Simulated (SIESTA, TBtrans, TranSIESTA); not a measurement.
# Transport through 11 atomic layers of CdS(001), S-terminated, between Ag(100) leads (relaxed at zero bias, lead layers held), part 4 of 4

A study of how the conductance of 11 atomic layers of CdS(001), S-terminated, between Ag(100) leads (relaxed at zero bias, lead layers held) changes with the level of theory. The current runs along the third cell vector; the first and last atoms are layers of the leads.

SIESTA 5.4.2, TranSIESTA 5.4.2 and TBtrans 5.4.2; PBE, numerical atomic orbitals (DZP), PseudoDojo norm-conserving files converted to PSML; other levels are named step by step (the session's first sound run).

So far, conductance (G₀): step 5 (T(E) at 0 V) 0.00196; step 7 (case periodic cell) 0.00151; step 9 (case basis SZP, periodic cell) 6.5e-4.

## 10. Self-consistent junction, 0 V, case functional LDA, periodic cell

This step: LDA, numerical atomic orbitals (DZP), PseudoDojo norm-conserving files converted to PSML; periodic run of the junction (SIESTA 5.4.2).

Changed here: functional LDA, periodic cell. The functional moves the levels of the channel against the Fermi level. The electrode was run again at this level first.

Input file DEV.fdf:

```
SystemLabel DEV
NumberOfAtoms 37
NumberOfSpecies 3
%block ChemicalSpeciesLabel
  1 47 Ag
  2 16 S
  3 48 Cd
%endblock ChemicalSpeciesLabel
LatticeConstant 1.0 Ang
%block LatticeVectors
  4.150000 0.000000 0.000000
  0.000000 4.150000 0.000000
  0.000000 0.000000 42.976228
%endblock LatticeVectors
AtomicCoordinatesFormat Ang
%block AtomicCoordinatesAndAtomicSpecies
  0.000000 0.000000 1.037500 1
  2.075000 2.075000 1.037500 1
  2.075000 0.000000 3.112500 1
  0.000000 2.075000 3.112500 1
  0.000000 0.000000 5.187500 1
  2.075000 2.075000 5.187500 1
  2.075000 0.000000 7.262500 1
  0.000000 2.075000 7.262500 1
  -0.000000 -0.000000 9.308546 1
  2.075000 2.075000 9.306970 1
  2.075000 0.000000 11.267102 1
  -0.000000 2.075000 11.468814 1
  0.000000 -0.000000 13.062353 2
  2.075000 0.000000 14.577124 3
  2.075000 2.075000 16.032062 2
  0.000000 2.075000 17.502132 3
  0.000000 0.000000 18.971007 2
  2.075000 0.000000 20.450080 3
  2.075000 2.075000 21.928710 2
  0.000000 2.075000 23.398543 3
  -0.000000 -0.000000 24.870091 2
  2.075000 -0.000000 26.326026 3
  2.075000 2.075000 27.841799 2
  2.075000 -0.000000 29.639188 1
  0.000000 2.075000 29.438311 1
  -0.000000 -0.000000 31.605052 1
  2.075000 2.075000 31.604108 1
  2.075000 0.000000 33.671022 1
  -0.000000 2.075000 33.672633 1
  0.000000 0.000000 35.713728 1
  2.075000 2.075000 35.713728 1
  2.075000 0.000000 37.788728 1
  0.000000 2.075000 37.788728 1
  0.000000 0.000000 39.863728 1
  2.075000 2.075000 39.863728 1
  2.075000 0.000000 41.938728 1
  0.000000 2.075000 41.938728 1
%endblock AtomicCoordinatesAndAtomicSpecies
XC.Functional LDA
XC.Authors PW92
PAO.BasisSize DZP
PAO.EnergyShift 0.01 Ry
PAO.SplitNorm 0.15
Mesh.Cutoff 300 Ry
ElectronicTemperature 300 K
Spin non-polarized
MaxSCFIterations 200
SCF.MustConverge true
SCF.DM.Tolerance 0.0001
SCF.H.Tolerance 0.001 eV
SCF.Mixer.Method Pulay
SCF.Mixer.Weight 0.05
SCF.Mixer.History 10
WriteMullikenPop 1
%block kgrid.MonkhorstPack
  6 0 0 0.0
  0 6 0 0.0
  0 0 2 0.0
%endblock kgrid.MonkhorstPack
%block TS.Elecs
  Left
  Right
%endblock TS.Elecs
%block TS.Elec.Left
  HS ELEC.TSHS
  DM-init bulk
  chemical-potential Left
  semi-inf-direction -A3
  electrode-position 1
  bulk true
  Eta 0.0001 eV
  Out-of-core true
  tbt.Out-of-core false
%endblock TS.Elec.Left
%block TS.Elec.Right
  HS ELEC.TSHS
  DM-init bulk
  chemical-potential Right
  semi-inf-direction +A3
  electrode-position end -1
  bulk true
  Eta 0.0001 eV
  Out-of-core true
  tbt.Out-of-core false
%endblock TS.Elec.Right
%block TS.ChemPots
  Left
  Right
%endblock TS.ChemPots
%block TS.ChemPot.Left
  mu V/2
  contour.eq
    begin
      C-Left
      T-Left
    end
%endblock TS.ChemPot.Left
%block TS.Contour.C-Left
  part circle
  from -130.0 eV + V/2 to -10 kT + V/2
  points 40
  method g-legendre
%endblock TS.Contour.C-Left
%block TS.Contour.T-Left
  part tail
  from prev to inf
  points 10
  method g-fermi
%endblock TS.Contour.T-Left
%block TS.ChemPot.Right
  mu -V/2
  contour.eq
    begin
      C-Right
      T-Right
    end
%endblock TS.ChemPot.Right
%block TS.Contour.C-Right
  part circle
  from -130.0 eV - V/2 to -10 kT - V/2
  points 40
  method g-legendre
%endblock TS.Contour.C-Right
%block TS.Contour.T-Right
  part tail
  from prev to inf
  points 10
  method g-fermi
%endblock TS.Contour.T-Right
TS.Elecs.Neglect.Principal true
TS.Contours.Eq.Pole 2.5 eV
%block TS.Contours.nEq
  neq
%endblock TS.Contours.nEq
%block TS.Contour.nEq.neq
  part line
  from -|V|/2 - 5 kT to |V|/2 + 5 kT
  delta 0.02 eV
  method mid-rule
%endblock TS.Contour.nEq.neq
Diag.ParallelOverK true
SaveElectrostaticPotential true
DM.UseSaveDM true
SolutionMethod diagon
TS.HS.Save true
```

Started as:

```sh
OMP_NUM_THREADS=1 mpirun -n 4 siesta DEV.fdf > lda.scf0.out
```

The program printed:

```text
[...]
initatomlists: Number of atoms, orbitals, and projectors:     37   667   666
siesta: k-grid: Number of k-points = 46
Attempting to read DM from file... Failed...
InitMesh: MESH = 48 x 48 x 450 = 1036800
[...]
iscf     Eharris(eV)        E_KS(eV)     FreeEng(eV)     dDmax    Ef(eV) dHmax(eV)
[...]
scf:   23  -135270.350428  -135270.350428  -135270.373009  0.000028 -2.908463  0.002114
   scf:   24  -135270.350428  -135270.350428  -135270.373010  0.000017 -2.908455  0.001574
   scf:   25  -135270.350429  -135270.350429  -135270.373010  0.000022 -2.908520  0.001037
   scf:   26  -135270.350430  -135270.350429  -135270.373010  0.000032 -2.908515  0.000610
[...]
SCF Convergence by DM+H criterion
max |DM_out - DM_in|         :     0.0000322207
max |H_out - H_in|      (eV) :     0.0006095474
SCF cycle converged after 26 iterations
siesta:         Total = -135270.350429
siesta:         Fermi =      -2.908515
Job completed
```

The job ended after 6.8 min (4 MPI ranks of Arm Neoverse V1, shared host; peak memory 1.4 GiB).

Counted from each run's Fermi level, the end layer's on-site energies lie 0.022 eV from those of the bulk electrode, a small step on average.

## 11. Transmission at zero bias, case functional LDA, periodic cell

This step: LDA, numerical atomic orbitals (DZP), PseudoDojo norm-conserving files converted to PSML; Hamiltonian of the periodic cell between leads' self-energies (TBtrans 5.4.2).

Input file TBT.fdf:

```
TS.Voltage 0 eV
TBT.HS DEV.TSHS
%block TBT.k
  12 0 0 0.0
  0 12 0 0.0
  0 0 1 0.0
%endblock TBT.k
%block TBT.Contour.line
  from -0.62 eV to 0.62 eV
  delta 0.04 eV
  method mid-rule
%endblock TBT.Contour.line
TBT.T.Bulk true
TBT.DOS.Gf true
TBT.T.Eig 0
TBT.Elecs.Eta 0.0001 eV
%include DEV.fdf
```

Started as:

```sh
OMP_NUM_THREADS=1 mpirun -n 4 tbtrans TBT.fdf > lda.tbt0.out
```

The program printed:

```text
[set-up: chosen lines alone; mixer, timer, moment and ruler lines and repeats of a warning are left out throughout]
                           *  WELCOME TO TBtrans  *
reinit: Reading from file TBT.fdf
reinit: System Label: DEV
tbt: Number of transport k-points = 74
tbt: Electronic temperature (reference)             =  300.0000 K
tbt: No applied bias
tbt:           >> Electrodes <<
tbt: >> Left
tbt:   Chemical shift                               =    0.000000 eV
tbt:   Electronic temperature                       =  300.000000 K
[...]
tbt:   Electronic temperature                       =  300.000000 K
tbt:   Electrode self-energy imaginary Eta          =  0.1000E-03 eV
ts:              >> TBtrans contour <<
 Left principal cell is perfect!
 Right principal cell is perfect!
Region (21): [A]-device
  [ 9 -- 29 ]
  [ 1 -- 8 ]
  [ 9 -- 14 ]
  [ 30 -- 37 ]
  [ 23 -- 29 ]
Region (5): [TRI] device region
tbt: [memory] sum of electrode and sparse: 11.226 MB
tbt: Estimated file size of DEV.TBT.nc: 5.872 MB
[...]
Currents (ensure entire Fermi function window):
Left -> Right, V [V] / I [A]:  0.00000     V /  0.00000     A
Left -> Right, V [V] / P [W]:  0.00000     V /  0.00000     W
```

Run time: 3.9 min. Hardware: 4 MPI ranks; peak memory 0.22 GiB.

One spin. The transmission by energy, zero at the Fermi level:

| energy (eV) | transmission |
| --- | --- |
| -0.600 | 0.00202 |
| -0.560 | 0.00193 |
| -0.480 | 0.00181 |
| -0.440 | 0.00177 |
| -0.360 | 0.00177 |
| -0.320 | 0.00179 |
| -0.240 | 0.00189 |
| -0.200 | 0.00197 |
| -0.160 | 0.00207 |
| -0.080 | 0.00238 |
| -0.040 | 0.00259 |
| 0.000 | 0.00284 |
| 0.040 | 0.00316 |
| 0.080 | 0.00356 |
| 0.160 | 0.00466 |
| 0.200 | 0.00542 |
| 0.240 | 0.00636 |
| 0.320 | 0.00890 |
| 0.360 | 0.0106 |
| 0.440 | 0.0149 |
| 0.480 | 0.0177 |
| 0.560 | 0.0256 |
| 0.600 | 0.0305 |

The conductance is 0.00289 G0, 48 % over that of the case PBE, DZP. The thermopower is negative, since T(E) rises through the Fermi level. A single transverse k-point gives 59 % of T at the Fermi level, so the value hangs on the mesh. Per area that is a resistance of 0.769 Ω µm².

## 12. Self-consistent junction, 0 V

This step: PBE, numerical atomic orbitals (DZP), PseudoDojo norm-conserving files converted to PSML; periodic run of the junction (SIESTA 5.4.2).

 The transverse mesh named in this case acts in the transmission step alone.

DEV.fdf: that of step 10 with these lines changed.

```diff
@@ -54,4 +54,4 @@
 %endblock AtomicCoordinatesAndAtomicSpecies
-XC.Functional LDA
-XC.Authors PW92
+XC.Functional GGA
+XC.Authors PBE
 PAO.BasisSize DZP
```

Started as:

```sh
OMP_NUM_THREADS=1 mpirun -n 4 siesta DEV.fdf > dense.scf0.out
```

The program printed:

```text
[...]
initatomlists: Number of atoms, orbitals, and projectors:     37   667   666
siesta: k-grid: Number of k-points = 46
Attempting to read DM from file... Failed...
InitMesh: MESH = 48 x 48 x 450 = 1036800
[...]
iscf     Eharris(eV)        E_KS(eV)     FreeEng(eV)     dDmax    Ef(eV) dHmax(eV)
[...]
scf:   23  -135298.840564  -135298.840564  -135298.863125  0.000183 -2.504566  0.002207
   scf:   24  -135298.840565  -135298.840564  -135298.863126  0.000017 -2.504560  0.001744
   scf:   25  -135298.840567  -135298.840566  -135298.863126  0.000042 -2.504520  0.001032
   scf:   26  -135298.840567  -135298.840566  -135298.863127  0.000026 -2.504507  0.000853
[...]
SCF Convergence by DM+H criterion
max |DM_out - DM_in|         :     0.0000257946
max |H_out - H_in|      (eV) :     0.0008532913
SCF cycle converged after 26 iterations
siesta:         Total = -135298.840566
siesta:         Fermi =      -2.504507
Job completed
```

Wall time 7.1 min (4 MPI ranks); peak memory 1.4 GiB.

Counted from each run's Fermi level, the end layer's on-site energies lie 0.021 eV from those of the bulk electrode, a small step on average.

## 13. Transmission at zero bias

This step: PBE, numerical atomic orbitals (DZP), PseudoDojo norm-conserving files converted to PSML; Hamiltonian of the periodic cell between leads' self-energies (TBtrans 5.4.2).

TBT.fdf: that of step 11 with these lines changed.

```diff
@@ -3,4 +3,4 @@
 %block TBT.k
-  12 0 0 0.0
-  0 12 0 0.0
+  24 0 0 0.0
+  0 24 0 0.0
   0 0 1 0.0
```

Started as:

```sh
OMP_NUM_THREADS=1 mpirun -n 4 tbtrans TBT.fdf > dense.tbt0.out
```

The program printed:

```text
[set-up: chosen lines alone; mixer, timer, moment and ruler lines and repeats of a warning are left out throughout]
                           *  WELCOME TO TBtrans  *
reinit: Reading from file TBT.fdf
reinit: System Label: DEV
tbt: Number of transport k-points = 290
tbt: Electronic temperature (reference)             =  300.0000 K
tbt: No applied bias
tbt:           >> Electrodes <<
tbt: >> Left
tbt:   Chemical shift                               =    0.000000 eV
tbt:   Electronic temperature                       =  300.000000 K
[...]
tbt:   Electronic temperature                       =  300.000000 K
tbt:   Electrode self-energy imaginary Eta          =  0.1000E-03 eV
ts:              >> TBtrans contour <<
 Left principal cell is perfect!
 Right principal cell is perfect!
Region (21): [A]-device
  [ 9 -- 29 ]
  [ 1 -- 8 ]
  [ 9 -- 14 ]
  [ 30 -- 37 ]
  [ 23 -- 29 ]
Region (5): [TRI] device region
tbt: [memory] sum of electrode and sparse: 11.708 MB
tbt: Estimated file size of DEV.TBT.nc: 22.993 MB
[...]
Currents (ensure entire Fermi function window):
Left -> Right, V [V] / I [A]:  0.00000     V /  0.00000     A
Left -> Right, V [V] / P [W]:  0.00000     V /  0.00000     W
```

Wall time 15 min (4 MPI ranks); peak memory 0.23 GiB.

One spin. Table of transmission by energy, zero at the Fermi level:

| energy (eV) | transmission |
| --- | --- |
| -0.600 | 9.9e-4 |
| -0.560 | 9.6e-4 |
| -0.480 | 9.1e-4 |
| -0.440 | 9.0e-4 |
| -0.360 | 9.0e-4 |
| -0.320 | 9.2e-4 |
| -0.240 | 9.7e-4 |
| -0.200 | 0.00101 |
| -0.160 | 0.00106 |
| -0.080 | 0.00121 |
| -0.040 | 0.00131 |
| 0.000 | 0.00143 |
| 0.040 | 0.00158 |
| 0.080 | 0.00176 |
| 0.160 | 0.00228 |
| 0.200 | 0.00265 |
| 0.240 | 0.00311 |
| 0.320 | 0.00448 |
| 0.360 | 0.00548 |
| 0.440 | 0.00848 |
| 0.480 | 0.0106 |
| 0.560 | 0.0164 |
| 0.600 | 0.0198 |

The conductance is 0.00145 G0, 26 % under that of the case PBE, DZP. The thermopower is negative, since T(E) rises through the Fermi level. Per area that is a resistance of 1.53 Ω µm².

## 14. The ladder of levels

This step: transmission of one junction over levels of basis, functional and code, with cost (SIESTA post-processed).

The levels are set side by side. They share one geometry, unless a row names other leads, so they differ by the settings that each row names.

Times from shared hosts. Ladder, by row:

| level | program | T at E_F, sum over listed spins | conductance (G0) | r.m.s. of T(E) from the first row | core-minutes, all zero-bias steps |
| --- | --- | --- | --- | --- | --- |
| PBE, DZP | TBtrans | 0.001922 | 0.001958 | 0 | 57.8 |
| periodic cell | TBtrans | 0.001489 | 0.001512 | 0.002662 | 48.89 |
| basis SZP, periodic cell | TBtrans | 6.43e-4 | 6.49e-4 | 0.00695 | 17.5 |
| functional LDA, periodic cell | TBtrans | 0.002844 | 0.00289 | 0.001733 | 44.63 |
| periodic cell, transverse k mesh 24×24 | TBtrans | 0.001427 | 0.001449 | 0.002337 | 91.03 |

1e-10 stands for smaller values and for energies where a level's lead has no channel. Transmission against energy, zero at the Fermi level:

| energy (eV) | PBE, DZP | periodic cell | basis SZP, periodic cell | functional LDA, periodic cell | periodic cell, transverse k mesh … |
| --- | --- | --- | --- | --- | --- |
| -0.600 | 9.6e-4 | 0.00106 | 6.3e-4 | 0.00202 | 9.9e-4 |
| -0.560 | 9.5e-4 | 0.00102 | 6.0e-4 | 0.00193 | 9.6e-4 |
| -0.520 | 9.4e-4 | 9.8e-4 | 5.8e-4 | 0.00186 | 9.3e-4 |
| -0.440 | 9.4e-4 | 9.5e-4 | 5.4e-4 | 0.00177 | 9.0e-4 |
| -0.400 | 9.6e-4 | 9.5e-4 | 5.3e-4 | 0.00176 | 9.0e-4 |
| -0.360 | 9.9e-4 | 9.5e-4 | 5.2e-4 | 0.00177 | 9.0e-4 |
| -0.320 | 0.00102 | 9.6e-4 | 5.2e-4 | 0.00179 | 9.2e-4 |
| -0.280 | 0.00107 | 9.8e-4 | 5.2e-4 | 0.00183 | 9.4e-4 |
| -0.200 | 0.00120 | 0.00106 | 5.3e-4 | 0.00197 | 0.00101 |
| -0.160 | 0.00130 | 0.00111 | 5.5e-4 | 0.00207 | 0.00106 |
| -0.120 | 0.00141 | 0.00118 | 5.6e-4 | 0.00221 | 0.00113 |
| -0.080 | 0.00155 | 0.00126 | 5.8e-4 | 0.00238 | 0.00121 |
| -0.040 | 0.00171 | 0.00136 | 6.1e-4 | 0.00259 | 0.00131 |
| 0.000 | 0.00192 | 0.00149 | 6.4e-4 | 0.00284 | 0.00143 |
| 0.040 | 0.00218 | 0.00165 | 6.8e-4 | 0.00316 | 0.00158 |
| 0.080 | 0.00249 | 0.00184 | 7.3e-4 | 0.00356 | 0.00176 |
| 0.120 | 0.00289 | 0.00208 | 7.9e-4 | 0.00405 | 0.00199 |
| 0.160 | 0.00338 | 0.00238 | 8.6e-4 | 0.00466 | 0.00228 |
| 0.200 | 0.00400 | 0.00276 | 9.5e-4 | 0.00542 | 0.00265 |
| 0.280 | 0.00576 | 0.00384 | 0.00119 | 0.00751 | 0.00371 |
| 0.320 | 0.00698 | 0.00462 | 0.00135 | 0.00890 | 0.00448 |
| 0.360 | 0.00846 | 0.00560 | 0.00156 | 0.0106 | 0.00548 |
| 0.400 | 0.0102 | 0.00684 | 0.00181 | 0.0125 | 0.00679 |
| 0.440 | 0.0124 | 0.00838 | 0.00213 | 0.0149 | 0.00848 |
| 0.520 | 0.0180 | 0.0124 | 0.00308 | 0.0212 | 0.0133 |
| 0.560 | 0.0218 | 0.0150 | 0.00378 | 0.0256 | 0.0164 |
| 0.600 | 0.0265 | 0.0182 | 0.00468 | 0.0305 | 0.0198 |

## 15. Outcome

* conductance, PBE, DZP: 0.00196 G₀
* conductance, periodic cell: 0.00151 G₀
* conductance, basis SZP, periodic cell: 6.5e-4 G₀
* conductance, functional LDA, periodic cell: 0.00289 G₀
* conductance, periodic cell, transverse k mesh 24×24: 0.00145 G₀
* largest force component left on a free atom in the relaxation shown, at its settings: 0.0594 eV/Å

The conductance is 0.00196 G0 by PBE, DZP and spans 6.5e-4 (basis SZP, periodic cell) to 0.00289 G0 (functional LDA, periodic cell) over the 5 levels of the ladder counted here; side tests aren't counted. So the choice decides the result. In the case PBE, DZP the junction passes 0.11 % of what the lead's channels allow, which is tunnelling. Among rungs that give a conductance the cost spans 18 to 91 core-minutes on shared hosts, where costs within about 30 % count as alike and the number of cycles enters too; no other level comes within 10 % of the conductance by PBE, DZP. T(E) is not on one transverse mesh throughout (12×12 and 24×24), so differences between cases hold the meshes' errors too. TranSIESTA warns that the electrodes have fewer than the 20 k-points along the current that it recommends. The first level has open boundaries; rungs on a periodic cell are best compared with each other, since against an open run the change of boundary enters too. The barrier is strained to the lead's lattice, with one termination and registry; semilocal functionals give it too small a gap. Of the session's 17 records, 4 are not shown: repeated electrode runs and relaxations, cycles of the same form as earlier ones, some side tests of settings, or summaries that rest on unsound runs.

[Logs are printed without paths, hosts, clocks, repeated set-up lines and the standing remarks that a program may print on its own settings, such as how far it seeks lower states.]

[Hosts, paths, dates, database ids (printed as entryN), source tags and the programs' standing remarks are cut or masked in the printed files.]

[The hand estimate by Mott's formula is printed only where it lies within 25 % of the full integral.]
